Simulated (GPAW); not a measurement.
## Ge chain with one bond drawn out by 0.6 Å: current against bias, fitted and tested on a withheld row

System: Ge chain with one bond drawn out by 0.6 Å, 10 Ge in the cell. Cell as run: a = 9.000, b = 9.000, c = 24.100 Å, angles 90.0, 90.0, 90.0°, 10 atoms.

Method: GPAW LCAO, PAW setups; Landauer transmission from Green's functions with principal layers (ASE), zero bias; GPAW LCAO, PAW setups; Landauer transmission from Green's functions with principal layers (ASE), zero bias (GPAW 26.7.0). Settings shared by all rows: DZP basis, LDA, grid spacing 0.2 Å, smearing width 0.1 eV, energies (-3, 3, 0.075) eV, broadening 0.0001 eV, 1×1×3 SCF mesh, 16 k-points along the leads, period 7.05 Å, temperature 200 K, stretch 0.6 Å. The geometry was built from estimated bond lengths and not relaxed, so the numbers describe this model structure. The currents use the zero-bias T(E) throughout, which holds only while the bias is small against the distance to the nearest feature.

Current through one cell, from the zero-bias transmission. not self-consistent under bias; the bias window is split evenly.

The table, with one value held back:

| bias (V) | current (μA) |
| --- | --- |
| 0.1 | 17.3 |
| 0.2 | 34.6 |
| 0.5 | ? |
| 1 | 163.9 |
| 1.5 | 233.3 |
| 2 | 294.3 |

**Question.** Fit the rows given and predict the current at bias = 0.5 V.

**Law.** With a transmission fixed at zero bias and a window split evenly, the current is odd in the bias: the first term is the conductance and the next ones follow the change of the transmission across the window. In symbols, I = c1 V + c3 V³ + c5 V⁵, with current in μA.

**Fit.** Least squares on 5 rows gives c1 = 172.357, c3 = -9.0273 and c5 = 0.6817.

| bias (V) | computed | fit | computed − fit |
| --- | --- | --- | --- |
| 0.1 | 17.3 | 17.23 | 0.07 |
| 0.2 | 34.6 | 34.40 | 0.20 |
| 1 | 163.9 | 164.01 | -0.11 |
| 1.5 | 233.3 | 233.25 | 0.05 |
| 2 | 294.3 | 294.31 | -0.01 |

In this fit the linear term is a conductance of 2.22 G₀ (G₀ = 77.48 μS).

**Prediction.** At bias = 0.5 V the law predicts 85.07 μA. The computed value is 85.3 μA, 0.23 above the prediction (0.3 % of it). The row lies between fitted rows, so this is an interpolation. The miss is 2.1 times the rms residual of the fit, 0.11.

Cost of the run (GPAW, transmission, LDA, LCAO, Ge, 10 atoms, k-mesh 1×1×3, basis dzp, transverse mesh 1×1): 22 s of wall time on 1 thread of Intel Xeon 6975P-C (Granite Rapids), shared host.

[Hosts, paths, dates, database ids (printed as entryN), source tags and the programs' standing remarks are cut or masked in the printed files.]
